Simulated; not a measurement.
# Band gap of MoS2/MoS2 (multilayer of trigonal-prismatic sheets) from density functionals to GW

Wanted: a ladder of band gaps for MoS2/MoS2 (multilayer of trigonal-prismatic sheets), from density functionals to G0W0.

Main program and level: unnamed code; density functionals, hybrids and G0W0, plane waves, PAW.

## (1) The starting structure

The cell holds 6 atoms: 2 Mo and 4 S. Its edges and angles: a = 3.152 Å, b = 3.152 Å, c = 41.600 Å, α = 90.0°, β = 90.0°, γ = 120.0°. Regions: layer 1 (MoS2), 3 atoms (1 Mo and 2 S); layer 2 (MoS2), 3 atoms (1 Mo and 2 S). Vacuum lies along c.

The structure was relaxed with PBE-D3(BJ). The runs that relaxed it are not among those shown. The default PAW set here is soft_2. Its files were made with PBE. The Coulomb interaction is cut off across the vacuum.

## (2) PBE on the 9×9×1 mesh

Levels along a band path and on the mesh show where this functional puts the band edges.

This step: DFT, PBE, plane waves, PAW.

input.yaml reads:

```yaml
crystal:
  lattice:
    - [3.1517644627, 0.0, 0.0]
    - [-1.5758822313, 2.7295080914, 0.0]
    - [0.0, 0.0, 41.6]
  atoms:
    - { symbol: Mo, position: [0.3333333333, 0.6666666667, 0.4271354801] }
    - { symbol: S, position: [0.6666666667, 0.3333333333, 0.4647836221] }
    - { symbol: S, position: [0.6666666667, 0.3333333333, 0.3894521398] }
    - { symbol: Mo, position: [0.6666666667, 0.3333333333, 0.5728645199] }
    - { symbol: S, position: [0.3333333333, 0.6666666667, 0.6105478602] }
    - { symbol: S, position: [0.3333333333, 0.6666666667, 0.5352163779] }
  periodic: [true, true, false]
kpoints:
  mp_grid: { grid: [9, 9, 1] }
  band_path:
    path:
      - [0, 0, 0]
      - [0.5, 0, 0]
      - [0.3333333333333, 0.3333333333333, 0]
      - [0, 0, 0]
    npoints: 10
hamiltonian:
  xc: pbe
scf:
  occupations: { method: fermi_dirac, width: 0.02 }
  n_extra_bands: 6
output:
  eigenvalues: true
  write_density: true
  write_potential: true
  elf: true
  volumetric_format: npy
```

Run with:

```sh
$ dft run input.yaml --threads 3 --pin off --max-ram 92160MiB --backend cuda --events-out ev --progress --plain --runs-dir out --devices 1 --max-vram 13GiB  # rebuilt from the run's record
```

Numbers of over 12 decimals in the logs are rounded to 6 here.

What it wrote:

```text
scf.n_extra_bands = 6 over 26 filled bands (N_el = 52.0): the run solves 32 bands
GPUs: using 1 of 1 available (devices: 1).
Engine: dft, x86_64-unknown-linux-gnu
Pseudopotentials: kind: paw
Pseudopotential: Mo, paw, valence charge 14, recommended cutoff 420 eV (normal), Mo.paw
Pseudopotential: S, paw, valence charge 6, recommended cutoff 420 eV (normal), S.paw
Functional definition: PBE
  parameter kappa = 0.804
  parameter beta = 0.066725
  exchange = pbe_x(kappa = kappa, mu = beta*pi^2/3)
  correlation = pbe_c(beta = beta)
device memory: the entry about to start is reckoned to put 3.1 GiB on a device that reports 28.4 GiB free (of which the cap on the GPU budget leaves the run 13.0 GiB)
GPU FFT provider: cuFFT
GPU libraries: cuBLAS 13.8.2, cuFFT 12.4.0, cuSOLVER 12.3.4
Crystal: 6 atoms, lattice volume = 357.875 Å³
Basis set: ecut = 420 eV, 6919 PW (Γ)
Bands: 32, of which v1, the nominal top of the filled ones, is band 26 counted from 1 (25 counted from 0)
Symmetry: 12 space group operations
Space group: P-3m1 (ITA 164), of the structure as read, at distance tolerance 7.1e-5 Å
k-points: 12 of 81
Non-local potential: Mo, projectors of the file, l = 0: 3, l = 1: 2, l = 2: 2, l = 3: 1
Non-local potential: S, projectors of the file, l = 0: 2, l = 1: 2, l = 2: 2
PAW form: soft (Blöchl's): semilocal exchange-correlation on the pseudo side does not see the compensation charge
PAW one-centre angular grid: Mo, 590 points (default); XC on 64 Gauss nodes
PAW one-centre angular grid: S, 110 points (default); XC on 64 Gauss nodes
Initial density: superposition of atomic densities (neutral atoms: chi_scale 0, normalization atom), corrected by the library's trained network
Initial wavefunctions: pseudopotential atomic-orbital guess
GPU buffer pool allocated for 165888 grid points (all kernels)
GPU transforms: local potential and band sums: pruned to the plane-wave sphere, on 24×24×288
Functional: x = pbe(κ = 0.804, μ = 0.219515), c = pbe(β = 0.066725)
SCF iter   1: F=—  HF=-13525.538443 eV  |F-HF|=—  |Δ(HF+E_count)|=         —  Δρ=3.22e-3  dr2=8.38e-2  ethr=1.77e-3  ⟨swp⟩=15.8  Hψ=3123  notcnv=0
preconditioner: auto → Resta (q_TF=auto, 1.978 Å⁻¹)  ε∞=3.3  [insulator: Δε(μ)=1.255 eV  Ē_g=7.787 eV  σ=0.020 eV  W_gap=1.00  n_scr=26 (ndim 8)  ℏωp=11.8 eV  f_vac=0.691  D(μ)=0.00/eV (n_scr^D=0)  ε∞_Penn≈3.3  vacuum switching on, ρ_ref=4.4e-3 e/Å³]
SCF iter   2: F=—  HF=-13525.549805 eV  |F-HF|=—  |Δ(HF+E_count)|=   1.14e-2  Δρ=2.31e-3  dr2=8.35e-2  ethr=1.61e-4  ⟨swp⟩=4.8  Hψ=942  notcnv=0
SCF iter   3: F=—  HF=-13525.543743 eV  |F-HF|=—  |Δ(HF+E_count)|=   6.06e-3  Δρ=1.47e-3  dr2=1.96e-3  ethr=1.61e-4  ⟨swp⟩=2.8  Hψ=623  notcnv=0
SCF iter   4: F=—  HF=-13525.547735 eV  |F-HF|=—  |Δ(HF+E_count)|=   3.99e-3  Δρ=3.01e-4  dr2=8.37e-4  ethr=3.76e-6  ⟨swp⟩=3.5  Hψ=1046  notcnv=0
SCF iter   5: F=—  HF=-13525.547807 eV  |F-HF|=—  |Δ(HF+E_count)|=   7.12e-5  Δρ=8.12e-5  dr2=7.84e-5  ethr=1.61e-6  ⟨swp⟩=2.8  Hψ=685  notcnv=0
SCF iter   6: F=—  HF=-13525.547984 eV  |F-HF|=—  |Δ(HF+E_count)|=   1.77e-4  Δρ=3.73e-5  dr2=4.99e-6  ethr=1.51e-7  ⟨swp⟩=3.2  Hψ=727  notcnv=0
SCF iter   7: F=—  HF=-13525.547988 eV  |F-HF|=—  |Δ(HF+E_count)|=   4.38e-6  Δρ=1.68e-5  dr2=4.54e-6  ethr=9.59e-9  ⟨swp⟩=3.2  Hψ=856  notcnv=0
SCF iter   8: F=—  HF=-13525.547987 eV  |F-HF|=—  |Δ(HF+E_count)|=   4.95e-7  Δρ=5.65e-6  dr2=6.13e-7  ethr=8.74e-9  ⟨swp⟩=2.5  Hψ=615  notcnv=0
SCF iter   9: F=-13525.547987 eV  HF=-13525.547987 eV  |F-HF|=8.60e-9  |Δ(HF+E_count)|=   5.25e-8  Δρ=9.49e-7  dr2=1.03e-8  ethr=1.92e-10  ⟨swp⟩=4.7  Hψ=1723  notcnv=0
SCF 1 converged in 9 iterations: F = -13525.547987 eV  dr2 = 1.03e-8
[...]
device memory: the entry about to start is reckoned to put 3.9 GiB on a device that reports 28.2 GiB free (of which the cap on the GPU budget leaves the run 13.0 GiB)
NSCF: frozen V_eff on 31 k-points
WARN: The output density's exchange-correlation potential varies sharply where the density is thin. Do not read a vacuum level from v_tot or v_xc, or from such a field of the output density. On a cell that repeats whose density bears no net charge and no dipole along the vacuum's axis use v_es (v_loc + v_h of the components); under efield.dipole_correction with no amplitude use v_es + v_field, which holds any externa [...]
SCF converged after 9 iterations
Free energy (F): -13525.547987 eV
Harris-Foulkes:  -13525.547987 eV  (|F-HF|=8.60e-9)
Internal energy: -13525.547987 eV  (E = F + TS)
E sigma→0 (E₀):  -13525.547987 eV
Fermi energy:    -4.811568 eV
--- Per-component energies (eV) ---
  E_band       = -1152.420479
  E_kinetic    = 1313.402535
  E_local      = -192783.511274  (includes V_loc(G=0)·N_el)
  E_nonlocal   = 398.407388
  E_hartree    = 95518.402618
  E_xc         = -757.540165
  E_vxc        = -810.718047  (∫ρ·V_xc dr)
  E_paw        = -8803.141590  (= ΣΔE_a)
  E_vpaw       = -306.784168  (= ΣTr[D̂ρ^β])
  E_aug_tail   = 0.000080  (compensation charges beyond the density's cutoff)
  E_ewald      = 91588.432421
  E_smearing   = -0.000000  (= −TS)
  E_closure    = 0.000000  (closes the sum)
  Σ components = -13525.547987   (vs F -13525.547987, Δ=0.00e0)
--- Band table (eV; the first three rows and the last of 12) ---
  k-point 0: bands = [... 22 lower, -7.3618, -7.2087, -6.1878, -5.4267, -3.1040, -3.1040, -3.0805, -3.0805, ... 2 higher]
  k-point 1: bands = [... 22 lower, -7.1944, -6.7828, -6.2257, -5.7057, -3.3175, -3.2844, -3.2798, -3.1388, ... 2 higher]
  k-point 2: bands = [... 22 lower, -7.3543, -6.9723, -6.5659, -6.4818, -3.8801, -3.5171, -3.5075, -3.3712, ... 2 higher]
  k-point 11: bands = [... 22 lower, -8.0710, -8.0710, -5.9817, -5.8822, -4.1393, -4.1393, -3.2096, -2.6221, ... 2 higher]
```

It took 10 s on 1 × NVIDIA H100 80GB HBM3 (shared by 6 runs) with 3 threads of AMD EPYC 7R13 (Zen 3), shared host; peak memory 0.99 GiB.

In the SCF lines HF is the Harris–Foulkes energy and dr2 the Hartree energy of the density residual, in eV; the loop may stop once dr2 is under the threshold and the program's other checks hold. Hψ counts applications of the Hamiltonian.

Numbers from this step:

* filled bands: 26
* gap: 1.214 eV
* valence top at: Γ
* conduction bottom at: k = (0.167, 0.167, 0.000)
* least direct gap: 1.743 eV
* cell height: 41.60 Å
* thickness between outer atoms: 9.198 Å
* ionisation potential (top face): 5.427 eV
* electron affinity (top face): 4.213 eV

Over mesh and path the gap is 1.214 eV, from k = Γ to k = (0.167, 0.167, 0.000). The least direct gap found is 1.743 eV, at k = (0.333, 0.333, 0.000). On the 9×9×1 mesh alone the same run gives 1.285 eV, so that mesh misses an edge of PBE: 1.285 − 1.214 = +0.071 eV. The program's warnings for this run: xc potential rough in thin density.

## (3) PBE+SOC on the 9×9×1 mesh

This run has two-component orbitals with spin-orbit coupling.

This step: DFT, PBE with spin-orbit coupling, plane waves, PAW.

input.yaml, as its differences from that of step 2:

```diff
@@ -17,7 +17,7 @@
     path:
-      - [0, 0, 0]
-      - [0.5, 0, 0]
-      - [0.3333333333333, 0.3333333333333, 0]
-      - [0, 0, 0]
-    npoints: 10
+      - [0.0, 0.0, 0.0]
+      - [0.5, 0.0, 0.0]
+      - [0.3333333333, 0.3333333333, 0.0]
+      - [0.1666666667, 0.1666666667, 0.0]
+    npoints: 1
 hamiltonian:
@@ -26,3 +26,6 @@
   occupations: { method: fermi_dirac, width: 0.02 }
-  n_extra_bands: 6
+  n_extra_bands: 12
+magnetization:
+  noncollinear: true
+  spin_orbit: true
 output:
```

What it wrote:

```text
[...]
GPUs: using 1 of 1 available (devices: 1).
[...]
non-collinear run that drives no moment, with spin-orbit: no starting moment large enough to seed its density (crystal.atoms[].spin), no starting occupations that ask for one, no magnetisation constraint and no magnetic field, so the semilocal B_xc is pinned to zero
[...]
GPU FFT provider: cuFFT
GPU libraries: cuBLAS 13.8.2, cuFFT 12.4.0, cuSOLVER 12.3.4
Crystal: 6 atoms, lattice volume = 357.875 Å³
Basis set: ecut = 420 eV, 6919 PW (Γ)
Bands: 64, of which v1, the nominal top of the filled ones, is band 52 counted from 1 (51 counted from 0)
Symmetry: 12 space group operations + 12 with time reversal
[...]
k-points: 12 of 81
Projection manifold: j_resolved (fully-relativistic pseudo-atomic orbitals)
[...]
GPU buffer pool allocated for 165888 grid points (all kernels)
[...]
site 1: m = (+0.0000, +0.0000, +0.0000) μB, |m| = 0.0000 μB  (R = 0.99 Å)
  site 2: m = (+0.0000, +0.0000, +0.0000) μB, |m| = 0.0000 μB  (R = 0.99 Å)
  site 3: m = (+0.0000, +0.0000, +0.0000) μB, |m| = 0.0000 μB  (R = 0.99 Å)
  site 4: m = (+0.0000, +0.0000, +0.0000) μB, |m| = 0.0000 μB  (R = 0.99 Å)
  site 5: m = (+0.0000, +0.0000, +0.0000) μB, |m| = 0.0000 μB  (R = 0.99 Å)
Free energy (F): -13527.904938 eV
[...]
Internal energy: -13527.904938 eV  (E = F + TS)
E sigma→0 (E₀):  -13527.904938 eV
Fermi energy:    -4.810860 eV
[...]
--- Band table (eV; the first three rows and the last of 12) ---
  k-point 0: bands = [... 48 lower, -6.1820, -6.1820, -5.4228, -5.4228, -3.1448, -3.1448, -3.1222, -3.1222, ... 8 higher]
  k-point 1: bands = [... 48 lower, -6.2210, -6.2210, -5.7026, -5.7026, -3.3335, -3.3335, -3.2893, -3.2893, ... 8 higher]
  k-point 2: bands = [... 48 lower, -6.5625, -6.5625, -6.4788, -6.4788, -3.8818, -3.8818, -3.5319, -3.5319, ... 8 higher]
  k-point 11: bands = [... 48 lower, -6.0187, -6.0187, -5.8419, -5.8419, -4.1423, -4.1423, -4.1400, -4.1400, ... 8 higher]
[key lines of the parts left out:]
SCF converged after 11 iterations
Magnetization: |M| = 0.0000 μB,  M = (+0.0000, +0.0000, +0.0000) μB
```

It took 9.3 s on 1 × NVIDIA H100 80GB HBM3 (shared by 6 runs) with 3 threads; peak memory 1.2 GiB; 20 s of CPU time.

Numbers from this step:

```
gap                             : 1.207 eV
valence top at                  : Γ
conduction bottom at            : k = (0.167, 0.167, 0.000)
least direct gap                : 1.700 eV
cell height                     : 41.60 Å
thickness between outer atoms   : 9.198 Å
ionisation potential (top face) : 5.423 eV
electron affinity (top face)    : 4.216 eV
```

Over mesh and listed points the gap is 1.207 eV, from k = Γ to k = (0.167, 0.167, 0.000). The least direct gap found is 1.700 eV, at k = (0.333, 0.333, 0.000). On the 9×9×1 mesh alone the same run gives 1.279 eV, so that mesh misses an edge of PBE+SOC: 1.279 − 1.207 = +0.072 eV. PBE+SOC against PBE: 1.207 − 1.214 = −0.007 eV, with the same mesh, set of files (read in its fully relativistic form for the spin-orbit run) and cutoff, and both edges at the same k points. The spin-orbit run sees mesh and listed points alone, so its gap is an upper bound: the coupling can move an edge off these points, and the change over the zone, its sign included where it is small, is not known. The program's warnings for this run: xc potential rough in thin density.

## (4) HSE06 on the 9×9×1 mesh

HSE06 mixes in a quarter of exact exchange at short range.

This step: DFT, HSE06, plane waves, PAW.

input.yaml, as its differences from that of step 3:

```diff
@@ -23,9 +23,6 @@
 hamiltonian:
-  xc: pbe
+  xc: hse06
 scf:
-  occupations: { method: fermi_dirac, width: 0.02 }
-  n_extra_bands: 12
-magnetization:
-  noncollinear: true
-  spin_orbit: true
+  occupations: { method: fixed }
+  n_extra_bands: 6
 output:
```

What it wrote:

```text
[...]
GPUs: using 1 of 1 available (devices: 1).
[...]
davidson cushion auto → on  (no smearing: the cushion is to keep the highest requested band from converging to the state above it; pin scf.eigensolver.cushion to override)
[...]
GPU FFT provider: cuFFT
GPU libraries: cuBLAS 13.8.2, cuFFT 12.4.0, cuSOLVER 12.3.4
Crystal: 6 atoms, lattice volume = 357.875 Å³
Basis set: ecut = 420 eV, 6919 PW (Γ)
[...]
k-point 0: bands = [... 22 lower, -7.9833, -7.9181, -6.6981, -5.8770, -2.8022, -2.8022, -2.7733, -2.7733, ... 2 higher]
  k-point 1: bands = [... 22 lower, -7.8522, -7.4359, -6.7527, -6.1863, -3.0647, -2.9999, -2.9816, -2.8678, ... 2 higher]
  k-point 2: bands = [... 22 lower, -8.0705, -7.6624, -7.1378, -7.0386, -3.6881, -3.2942, -3.2936, -3.1418, ... 2 higher]
  k-point 11: bands = [... 22 lower, -8.9022, -8.9022, -6.4101, -6.3038, -4.0906, -4.0906, -2.8913, -2.2346, ... 2 higher]
  the weakly bound empty levels are not read free of the cell's end (exact_exchange)
[key lines of the parts left out:]
Free energy (F): -13531.597700 eV
Fermi energy:    -5.876980 eV
```

Elapsed: 27 s, on 1 × NVIDIA H100 80GB HBM3 (shared by 6 runs) with 3 threads; peak memory 1.9 GiB; 50 s of CPU time.

Numbers from this step:

```yaml
gap: 1.786 eV
valence_top_at: Γ
conduction_bottom_at: K
least_direct_gap: 2.213 eV
ionisation_potential_top_face: 5.877 eV
electron_affinity_top_face: 4.091 eV
exact_exchange_fraction: 0.25
```

Over mesh and listed points the gap is 1.786 eV, from k = Γ to k = (0.333, 0.333, 0.000). The least direct gap found is 2.213 eV, at k = (0.333, 0.333, 0.000). HSE06 against PBE: 1.786 − 1.214 = +0.572 eV. Mesh, set of files and cutoff are the same, but the conduction bottom lies at another k point, so this need not be the shift of one pair of states. The program's warnings for this run: xc potential rough in thin density.

(Part 1 of 2 ends here.)

[Paths, hosts, dates, memory and timing lines, banners, echoed tables and standing remarks are left out of the program output.]

[Logs are printed without paths, hosts, clocks, repeated set-up lines and the standing remarks that a program may print on its own settings, such as how far it seeks lower states.]

[Runs of the session that timed out or met a known fault of the program may be left out.]

[Cells called generated may have been cut or substituted from an entry of the Crystallography Open Database or the Materials Project.]

[Hosts, paths, dates, database ids (printed as entryN), source tags and the programs' standing remarks are cut or masked in the printed files.]
